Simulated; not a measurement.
# A defect in a wire: zigzag graphene nanoribbon (N = 4, H edges), Al in place of one edge or surface C

Wanted: the relaxed defect and the transmission past it, beside the channels of the perfect wire.

Program: an electronic-structure code. Level of theory: DFT PBE, plane waves, PAW; relaxation of a wire's period, in the first sound run; inputs show where later runs differ. Results are calculated unless marked as measured.

## (1) Starting point

The cell holds 10 atoms: 2 H and 8 C. Its edges and angles: a = 16.240 Å, b = 7.000 Å, c = 2.460 Å, α = 90.0°, β = 90.0°, γ = 90.0°. Vacuum lies along a and b. The structure's axis is c.

## (2) Relaxing the period

Band widths follow the bond lengths, so the wire is relaxed first. The atoms and the third cell vector are free; the box across stays fixed as vacuum. Moments are seeded so that a magnetic state can form if it lies lower. A Fermi-Dirac smearing is set since the result may be a metal. The pressure printed is a third of the stress's trace over the whole box, vacuum included; only the stress along the axis is relaxed.

Contents of input.yaml:

```yaml
crystal:
  lattice:
    - [16.24, 0.0, 0.0]
    - [0.0, 7.0, 0.0]
    - [0.0, 0.0, 2.4595121467]
  atoms:
    - { symbol: H, position: [0.215517241, 0.5, 0.0] }
    - { symbol: C, position: [0.281403941, 0.5, 0.0], spin: 0.5 }
    - { symbol: C, position: [0.456280788, 0.5, 0.0] }
    - { symbol: C, position: [0.543719212, 0.5, 0.0] }
    - { symbol: C, position: [0.718596059, 0.5, 0.0], spin: -0.5 }
    - { symbol: H, position: [0.784482759, 0.5, 0.0] }
    - { symbol: C, position: [0.325123153, 0.5, 0.5] }
    - { symbol: C, position: [0.412561576, 0.5, 0.5] }
    - { symbol: C, position: [0.587438424, 0.5, 0.5] }
    - { symbol: C, position: [0.674876847, 0.5, 0.5] }
magnetization:
  spin_polarized: true
kpoints:
  mp_grid: { grid: [1, 1, 33] }
scf:
  occupations: { method: fermi_dirac, width: 0.05 }
hamiltonian:
  xc: pbe
relax:
  cell: { fix: [a, b, alpha, beta, gamma] }
  max_steps: 60
```

On the command line:

```bash
$ dft run input.yaml --threads 8 --pin off --max-ram 16384MiB --backend cpu --events-out ev --progress --plain --runs-dir out
```

Numbers of over 12 decimals in the logs are rounded to 6 here.

The log of the run:

```text
Engine: dft, aarch64-unknown-linux-gnu
Pseudopotentials: kind: paw
Pseudopotential: H, paw, valence charge 1, recommended cutoff 420 eV (normal), H.paw
Pseudopotential: C, paw, valence charge 4, recommended cutoff 420 eV (normal), C.paw
Functional definition: PBE
  parameter kappa = 0.804
  parameter beta = 0.066725
  exchange = pbe_x(kappa = kappa, mu = beta*pi^2/3)
  correlation = pbe_c(beta = beta)
Crystal: 10 atoms, lattice volume = 279.597 Å³
Basis set: ecut = 420 eV, 5437 PW (Γ), exchange–correlation on 240×96×36 points (8 copies of the dense FFT grid, shifted against one another)
Bands: 28, of which v1, the nominal top of the filled ones, is band 17 counted from 1 (16 counted from 0)
Symmetry: 4 space group operations
Space group: Pmm2 (ITA 25), of the structure as read, at distance tolerance 6.5e-5 Å
Magnetic group: BNS 47.251 (UNI 349), of the structure as read, at distance tolerance 6.5e-5 Å
k-points: 17 of 33
Non-local potential: H, projectors of the file, l = 0: 2, l = 1: 1
Non-local potential: C, projectors of the file, l = 0: 2, l = 1: 2, l = 2: 1
PAW form: soft (Blöchl's): semilocal exchange-correlation on the pseudo side does not see the compensation charge
PAW one-centre angular grid: H, 110 points (default); XC on 64 Gauss nodes
PAW one-centre angular grid: C, 110 points (default); XC on 64 Gauss nodes
Initial density: superposition of atomic densities (neutral atoms: chi_scale 0, normalization atom)
Starting moments: Σ|m| = 1 μB on 2 of 10 sites
Starting magnetic order: antiferromagnet; an inversion exchanges its spin sublattices: spin-degenerate at every k-point
Initial wavefunctions: pseudopotential atomic-orbital guess
Functional: x = pbe(κ = 0.804, μ = 0.219515), c = pbe(β = 0.066725)
SCF iter   1: F=—  HF=-2044.557915 eV  |F-HF|=—  |Δ(HF+E_count)|=         —  Δρ=3.65e-2 (↑3.65e-2 ↓3.65e-2)  dr2=1.46e1  dr2_m=6.78e-2  M=0.000 μB ∫|m|=0.637 μB  β_m=0.30  ethr=3.10e-3  ⟨swp⟩=6.9  Hψ=5099  notcnv=0  defer=50
preconditioner: auto → Resta (q_TF=auto, 1.920 Å⁻¹)  ε∞=1.6  [insulator: Δε(μ)=0.464 eV  Ē_g=16.407 eV  σ=0.050 eV  W_gap=0.98  n_scr=32 (ndim 8)  ℏωp=12.9 eV  f_vac=0.586  D(μ)=0.10/eV (n_scr^D=0)  ε∞_Penn≈1.6  vacuum switching on, ρ_ref=2.0e-2 e/Å³]
spin=Collinear: Resta preconditioning applied to the charge; magnetization (m = ρ↑ − ρ↓) channel mixes plain (no charge-response kernel on spin).
SCF iter   2: F=—  HF=-2040.863141 eV  |F-HF|=—  |Δ(HF+E_count)|=    3.69e0  Δρ=2.33e-2 (↑2.33e-2 ↓2.33e-2)  dr2=5.48e0  dr2_m=3.62e-2  M=-0.000 μB ∫|m|=0.649 μB  β_m=0.30  ethr=3.10e-3  ⟨swp⟩=3.0  Hψ=2149  notcnv=0  defer=154
SCF iter   3: F=—  HF=-2038.827068 eV  |F-HF|=—  |Δ(HF+E_count)|=    2.04e0  Δρ=6.03e-3 (↑6.03e-3 ↓6.02e-3)  dr2=1.78e-1  dr2_m=2.01e-2  M=0.000 μB ∫|m|=0.651 μB  β_m=0.30  ethr=3.10e-3  ⟨swp⟩=4.1  Hψ=2440  notcnv=0  defer=164
SCF iter   4: F=—  HF=-2038.798172 eV  |F-HF|=—  |Δ(HF+E_count)|=   2.89e-2  Δρ=2.56e-3 (↑2.56e-3 ↓2.56e-3)  dr2=1.86e-2  dr2_m=1.08e-2  M=-0.000 μB ∫|m|=0.668 μB  β_m=0.30  ethr=5.25e-4  ⟨swp⟩=3.2  Hψ=1686  notcnv=0  defer=177
SCF iter   5: F=—  HF=-2038.802671 eV  |F-HF|=—  |Δ(HF+E_count)|=   4.50e-3  Δρ=1.71e-3 (↑1.71e-3 ↓1.71e-3)  dr2=2.90e-3  dr2_m=6.05e-3  M=0.000 μB ∫|m|=0.680 μB  β_m=0.30  ethr=5.48e-5  ⟨swp⟩=2.7  Hψ=1522  notcnv=0  defer=173
SCF iter   6: F=—  HF=-2038.806307 eV  |F-HF|=—  |Δ(HF+E_count)|=   3.64e-3  Δρ=1.22e-3 (↑1.22e-3 ↓1.22e-3)  dr2=8.15e-4  dr2_m=3.45e-3  M=-0.000 μB ∫|m|=0.693 μB  β_m=0.30  ethr=8.53e-6  ⟨swp⟩=2.7  Hψ=1417  notcnv=0  defer=173
Mixer restart at iter 6: flushing history
spin-set hold released at iteration 6 (site moments contracting): the magnetisation degrees of freedom join the quasi-Newton model from the next iteration; the mixer history was flushed
SCF iter   7: F=—  HF=-2038.808258 eV  |F-HF|=—  |Δ(HF+E_count)|=   1.95e-3  Δρ=9.24e-4 (↑9.22e-4 ↓9.24e-4)  dr2=3.67e-4  dr2_m=2.01e-3  M=0.000 μB ∫|m|=0.704 μB  β_m=0.65  ethr=2.40e-6  ⟨swp⟩=3.0  Hψ=1473  notcnv=0  defer=173
SCF iter   8: F=—  HF=-2038.811432 eV  |F-HF|=—  |Δ(HF+E_count)|=   3.17e-3  Δρ=2.78e-4 (↑2.78e-4 ↓1.57e-4)  dr2=4.61e-4  dr2_m=1.10e-4  M=-0.000 μB ∫|m|=0.750 μB  β_m=0.64  ethr=1.08e-6  ⟨swp⟩=3.8  Hψ=1871  notcnv=0  defer=173
SCF iter   9: F=—  HF=-2038.811503 eV  |F-HF|=—  |Δ(HF+E_count)|=   7.01e-5  Δρ=2.20e-4 (↑1.23e-4 ↓2.20e-4)  dr2=2.51e-4  dr2_m=6.92e-5  M=0.000 μB ∫|m|=0.757 μB  β_m=0.65  ethr=1.08e-6  ⟨swp⟩=2.2  Hψ=1205  notcnv=0  defer=173
SCF iter  10: F=—  HF=-2038.811573 eV  |F-HF|=—  |Δ(HF+E_count)|=   7.09e-5  Δρ=1.14e-4 (↑9.15e-5 ↓1.14e-4)  dr2=3.36e-5  dr2_m=2.54e-5  M=0.000 μB ∫|m|=0.769 μB  β_m=0.74  ethr=7.39e-7  ⟨swp⟩=2.8  Hψ=1401  notcnv=0  defer=173
SCF iter  11: F=—  HF=-2038.811644 eV  |F-HF|=—  |Δ(HF+E_count)|=   7.05e-5  Δρ=4.82e-5 (↑3.62e-5 ↓4.82e-5)  dr2=2.09e-5  dr2_m=2.95e-6  M=0.000 μB ∫|m|=0.781 μB  β_m=0.61  ethr=9.89e-8  ⟨swp⟩=2.0  Hψ=1502  notcnv=0  defer=173
SCF iter  12: F=—  HF=-2038.811645 eV  |F-HF|=—  |Δ(HF+E_count)|=   1.39e-6  Δρ=1.46e-5 (↑1.28e-5 ↓1.46e-5)  dr2=5.41e-7  dr2_m=4.31e-7  M=0.000 μB ∫|m|=0.785 μB  β_m=0.62  ethr=6.16e-8  ⟨swp⟩=2.1  Hψ=1323  notcnv=0  defer=173
SCF iter  13: F=—  HF=-2038.811646 eV  |F-HF|=—  |Δ(HF+E_count)|=   5.10e-7  Δρ=5.48e-6 (↑5.48e-6 ↓5.15e-6)  dr2=2.50e-8  dr2_m=6.88e-8  M=0.000 μB ∫|m|=0.786 μB  β_m=0.81  ethr=2.94e-10  ⟨swp⟩=3.0  Hψ=3414  notcnv=0
SCF iter  14: F=—  HF=-2038.811646 eV  |F-HF|=—  |Δ(HF+E_count)|=   1.01e-7  Δρ=1.96e-6 (↑1.59e-6 ↓1.96e-6)  dr2=3.28e-8  dr2_m=2.36e-9  M=-0.000 μB ∫|m|=0.786 μB  β_m=0.65  ethr=7.35e-11  ⟨swp⟩=4.0  Hψ=2708  notcnv=0
SCF iter  15: F=-2038.811646 eV  HF=-2038.811646 eV  |F-HF|=6.28e-11  |Δ(HF+E_count)|=   6.03e-9  Δρ=3.00e-7 (↑2.78e-7 ↓3.00e-7)  dr2=2.28e-10  dr2_m=1.67e-10  M=-0.000 μB ∫|m|=0.787 μB  ethr=7.35e-11  ⟨swp⟩=3.9  Hψ=2499  notcnv=0
SCF 1 converged in 15 iterations: F = -2038.811646 eV  dr2 = 2.28e-10
  greatest PAW one-centre occupation: 0.678 electrons in one spin orbital (limit 2), on the C atom at site 4 (counted from 0), in its partial waves of l = 0
relax step   1: F+E_penalty+E_count = -2038.81164598 eV  Δ(F+E_penalty+E_count) = +0.000e0 eV  max|allowed force component| = 1.637e0 eV/Å  Δτ_max = 0.0000 Å  P = +0.541 GPa  Ω = 279.597 Å³  fix = [a, b, alpha, beta, gamma]  reactions: a +1.696, b +0.095 GPa  (15 SCF iters, dr2 threshold 1.00e-7 eV, accepted)
Crystal: 10 atoms, lattice volume = 279.982 Å³
Basis set: ecut = 420 eV, 5449 PW (Γ), exchange–correlation on 240×96×36 points (8 copies of the dense FFT grid, shifted against one another)
[...]
SCF iter   9: F=-2038.873743 eV  HF=-2038.873743 eV  |F-HF|=1.51e-9  |Δ(HF+E_count)|=   2.46e-8  Δρ=9.16e-7 (↑9.16e-7 ↓7.70e-7)  dr2=6.68e-10  dr2_m=1.60e-9  M=0.000 μB ∫|m|=0.750 μB  ethr=2.11e-10  ⟨swp⟩=1.5  Hψ=2702  notcnv=0
SCF 3 converged in 9 iterations: F = -2038.873743 eV  dr2 = 6.68e-10
relax step   3: F+E_penalty+E_count = -2038.87374326 eV  Δ(F+E_penalty+E_count) = -1.311e-2 eV  max|allowed force component| = 3.853e-2 eV/Å  Δτ_max = 0.0134 Å  P = +0.114 GPa  Ω = 279.808 Å³  energy of the carried Pulay correction = -2.008e-4 eV  fix = [a, b, alpha, beta, gamma]  reactions: a +0.074, b +0.093 GPa  (9 SCF iters, dr2 threshold 1.00e-6 eV, accepted)
[...]
relax step   4: F+E_penalty+E_count = -2038.87364099 eV  Δ(F+E_penalty+E_count) = +1.023e-4 eV  max|allowed force component| = 6.555e-3 eV/Å  Δτ_max = 0.0011 Å  P = +0.002 GPa  Ω = 280.054 Å³  energy of the carried Pulay correction = -4.341e-4 eV  fix = [a, b, alpha, beta, gamma]  reactions: a -0.017, b +0.092 GPa  (8 SCF iters, dr2 threshold 9.28e-8 eV, accepted)
[...]
relax step   5: F+E_penalty+E_count = -2038.87371435 eV  Δ(F+E_penalty+E_count) = -7.336e-5 eV  max|allowed force component| = 2.613e-3 eV/Å  Δτ_max = 0.0005 Å  P = +0.037 GPa  Ω = 279.992 Å³  energy of the carried Pulay correction = -3.752e-4 eV  fix = [a, b, alpha, beta, gamma]  reactions: a +0.019, b +0.092 GPa  (6 SCF iters, dr2 threshold 1.13e-8 eV, accepted)
Initial wavefunctions: pseudopotential atomic-orbital guess (no wavefunctions were taken with the density)
iter 1 solved again at ethr=3.48e-7 eV; its pass at ethr=3.10e-3 eV (dr2=1.18e-4 eV) is discarded
SCF iter   1: F=—  HF=-2038.873956 eV  |F-HF|=—  |Δ(HF+E_count)|=         —  Δρ=7.41e-6 (↑7.41e-6 ↓7.40e-6)  dr2=2.68e-8  dr2_m=1.34e-10  M=0.000 μB ∫|m|=0.752 μB  β_m=0.30  ethr=3.48e-7  ⟨swp⟩=3.4  Hψ=8185  notcnv=0
eigensolver tolerance schedule: the retry pair's looser diagonalisation over-reported the residual by 4415.93 of it (diagonalisation noise at 0.98 of the residual, at the tolerance the schedule requests for it); recorded, not acted on — ethr = c·dr2/N_el stays at c = 1.0e-1
preconditioner: auto → Resta (q_TF=auto, 1.920 Å⁻¹)  ε∞=1.8  [insulator: Δε(μ)=0.560 eV  Ē_g=14.100 eV  σ=0.050 eV  W_gap=0.99  n_scr=32 (ndim 8)  ℏωp=12.9 eV  f_vac=0.639  D(μ)=0.04/eV (n_scr^D=0)  ε∞_Penn≈1.8  vacuum switching on, ρ_ref=1.4e-2 e/Å³]
spin=Collinear: Resta preconditioning applied to the charge; magnetization (m = ρ↑ − ρ↓) channel mixes plain (no charge-response kernel on spin).
SCF iter   2: F=—  HF=-2038.874026 eV  |F-HF|=—  |Δ(HF+E_count)|=   7.03e-5  Δρ=5.18e-6 (↑5.18e-6 ↓5.18e-6)  dr2=1.11e-8  dr2_m=8.17e-11  M=-0.000 μB ∫|m|=0.752 μB  β_m=0.51  ethr=7.87e-11  ⟨swp⟩=3.2  Hψ=1845  notcnv=0
SCF iter   3: F=—  HF=-2038.874081 eV  |F-HF|=—  |Δ(HF+E_count)|=   5.49e-5  Δρ=1.54e-6 (↑1.54e-6 ↓1.52e-6)  dr2=5.94e-9  dr2_m=2.18e-11  M=0.000 μB ∫|m|=0.752 μB  β_m=0.47  ethr=3.25e-11  ⟨swp⟩=2.9  Hψ=1747  notcnv=0
SCF iter   4: F=—  HF=-2038.874091 eV  |F-HF|=—  |Δ(HF+E_count)|=   1.03e-5  Δρ=3.94e-7 (↑3.77e-7 ↓3.94e-7)  dr2=8.26e-10  dr2_m=1.03e-11  M=-0.000 μB ∫|m|=0.752 μB  β_m=0.43  ethr=1.75e-11  ⟨swp⟩=2.9  Hψ=1667  notcnv=0
SCF iter   5: F=—  HF=-2038.874092 eV  |F-HF|=—  |Δ(HF+E_count)|=   5.30e-7  Δρ=1.50e-7 (↑1.50e-7 ↓1.36e-7)  dr2=1.06e-10  dr2_m=6.66e-12  M=0.000 μB ∫|m|=0.752 μB  β_m=0.52  ethr=2.43e-12  ⟨swp⟩=2.5  Hψ=1352  notcnv=0
SCF iter   6: F=-2038.874092 eV  HF=-2038.874092 eV  |F-HF|=2.32e-9  |Δ(HF+E_count)|=   4.65e-8  Δρ=6.45e-8 (↑5.95e-8 ↓6.45e-8)  dr2=3.30e-11  dr2_m=3.48e-12  M=-0.000 μB ∫|m|=0.752 μB  ethr=1.00e-12  ⟨swp⟩=4.6  Hψ=2756  notcnv=0
SCF 6 converged in 6 iterations: F = -2038.874092 eV  dr2 = 3.30e-11
relax step   6: F+E_penalty+E_count = -2038.87409197 eV  Δ(F+E_penalty+E_count) = -3.776e-4 eV  max|allowed force component| = 2.748e-3 eV/Å  Δτ_max = 0.0000 Å  P = +0.037 GPa  Ω = 279.992 Å³  fix = [a, b, alpha, beta, gamma]  reactions: a +0.013, b +0.106 GPa  stress off target by 6.84e-3 GPa on what of the cell is left free  SCF on the basis re-selected at this cell (its energy is not comparable with the rows above)  (6 SCF iters)
basis re-selected at this cell: Δ(F+E_penalty+E_count) = -3.776e-4 eV, ΔP = +0.001 GPa vs the last step (what re-selecting the basis moved, of the pressure what is left beyond the Pulay correction that the steps carried, after the strain that the cell walked since its last selection, with what the two solves' SCF thresholds leave and, on support functions, any second-order correction that the steps lacked; it is no m [...]
SCF converged after 6 iterations
Magnetization: -0.0000 μB (17.0000 up, 17.0000 down)
Absolute magnetization: 0.7516 μB (∫|ρ↑−ρ↓|, with the PAW one-centre terms)
Spin contamination: 0.2236 ħ² per cell (⟨S²⟩ above its minimum at these occupations)
Per-site moments (μB) at R_I (Å): [(-0.00199509, 0.450494), (0.051803, 0.450494), (-0.015977, 0.585447), (0.015977, 0.585447), (-0.051803, 0.450494), (0.00199509, 0.450494), (-0.022569, 0.580517), (0.027450, 0.585447), (-0.027450, 0.585447), (0.022569, 0.580517)]
Free energy (F): -2038.874092 eV
Harris-Foulkes:  -2038.874092 eV  (|F-HF|=2.32e-9)
Internal energy: -2038.873350 eV  (E = F + TS)
E sigma→0 (E₀):  -2038.873721 eV
Entropy (-TS):   -0.000742 eV (-0.074 meV/atom)
Fermi energy:    -1.087964 eV
--- Per-component energies (eV) ---
  E_band       = -335.377374
  E_kinetic    = 752.333951
  E_local      = -6739.520365  (includes V_loc(G=0)·N_el)
  E_nonlocal   = 221.937022
  E_hartree    = 2991.325758
  E_xc         = -400.940768
  E_vxc        = -497.063162  (∫ρ·V_xc dr)
  E_paw        = -795.790805  (= ΣΔE_a)
  E_vpaw       = -55.714023  (= ΣTr[D̂ρ^β])
  E_aug_tail   = -0.002685  (compensation charges beyond the density's cutoff)
  E_ewald      = 1931.784541
  E_smearing   = -0.000742  (= −TS)
  E_closure    = -0.000000  (closes the sum)
  Σ components = -2038.874092   (vs F -2038.874092, Δ=0.00e0)
--- Forces (eV/Å), atoms counted from 1 ---
  atom   1  H     -0.00134390     0.00000000     0.00000000
  atom   2  C      0.00024574    -0.00000000     0.00000000
  atom   3  C     -0.00138473     0.00000000     0.00000000
  atom   4  C      0.00139563    -0.00000000     0.00000000
  atom   5  C     -0.00024489     0.00000000     0.00000000
  atom   6  H      0.00134083    -0.00000000     0.00000000
  atom   7  C     -0.00075580     0.00000000     0.00000000
  atom   8  C     -0.00274691     0.00000000     0.00000000
  atom   9  C      0.00274744    -0.00000000     0.00000000
  atom  10  C      0.00074562    -0.00000000     0.00000000
  max |Σ_I F_I| component: 9.69e-7 eV/Å
--- Stress (GPa, compression-positive) ---
        0.012937      -0.000000      -0.000000
       -0.000000       0.106313      -0.000000
       -0.000000      -0.000000      -0.006842
  P = ⅓ Tr σ = 0.0375 GPa (0.375 kbar)
--- Relaxed structure (5 steps of the walk, 5 accepted, 1 SCFs on fresh bases) ---
  F+E_penalty+E_count = -2038.87409197 eV   max|allowed force component| = 2.748e-3 eV/Å   (the final SCF, on the basis selected at the relaxed cell)
  cell:  # Å, volume = 279.9917 Å³
    - [16.24, 0.0, 0.0]
    - [0.0, 7.0, 0.0]
    - [0.0, 0.0, 2.462982]
  atoms:
    - { symbol: H, position: [0.214198, 0.500000, 0.0] }
    - { symbol: C, position: [0.281446, 0.500000, 0.0] }
    - { symbol: C, position: [0.455800, 0.500000, 0.0] }
    - { symbol: C, position: [0.544200, 0.500000, 0.0] }
    - { symbol: C, position: [0.718554, 0.500000, 0.0] }
    - { symbol: H, position: [0.785802, 0.500000, 0.0] }
    - { symbol: C, position: [0.323388, 0.500000, 0.5] }
    - { symbol: C, position: [0.412357, 0.500000, 0.5] }
    - { symbol: C, position: [0.587643, 0.500000, 0.5] }
    - { symbol: C, position: [0.676612, 0.500000, 0.5] }
```

Elapsed: 19 s, on 8 threads of Arm Neoverse V2, shared host; peak memory 0.81 GiB; 2.5 min of CPU time.

Step by step:

| step | energy less that of the first step (eV) | largest force component (eV/Å) | pressure (GPa) | volume (Å³) |
| --- | --- | --- | --- | --- |
| 1 | 0.0000 | 1.6369 | 0.54 | 279.60 |
| 2 | -0.0490 | 0.7862 | 0.17 | 279.98 |
| 3 | -0.0621 | 0.0385 | 0.11 | 279.81 |
| 4 | -0.0620 | 0.0066 | 0.00 | 280.05 |
| 5 | -0.0621 | 0.0026 | 0.04 | 279.99 |
| 6* | -0.0624 | 0.0027 | 0.04 | 279.99 |

Relaxation steps marked * repeat the geometry before them on a plane-wave basis chosen anew for their cell, so energy and pressure can jump there.

Forces are held to the 4 operations that the run works with; a distortion that breaks them can't arise in this run.

| cell as run | before | after | change |
| --- | --- | --- | --- |
| c (Å) | 2.460 | 2.463 | +0.1 % |

The atoms that moved most (Å, along periodic axes as changes of fractional coordinates times the final cell, across vacuum about the mean position):

| atom | dx | dy | dz | length |
| --- | --- | --- | --- | --- |
| C10 | 0.028 | 0.000 | 0.000 | 0.028 |
| C7 | -0.028 | 0.000 | 0.000 | 0.028 |
| H6 | 0.021 | 0.000 | 0.000 | 0.021 |
| H1 | -0.021 | 0.000 | 0.000 | 0.021 |
| C3 | -0.008 | 0.000 | 0.000 | 0.008 |
| C4 | 0.008 | 0.000 | 0.000 | 0.008 |

Numbers from this step:

* energy at zero smearing: -2038.8737 eV
* absolute moment: 0.7516 μB
* cell length along the wire: 2.463 Å

The cell's length comes to 2.463 Å with an absolute moment of 0.75 μB a cell.

(Part 1 of 5 ends here.)

[Logs are printed without paths, hosts, clocks, repeated set-up lines and the standing remarks that a program may print on its own settings, such as how far it seeks lower states.]

[Hosts, paths, dates, database ids (printed as entryN), source tags and the programs' standing remarks are cut or masked in the printed files.]
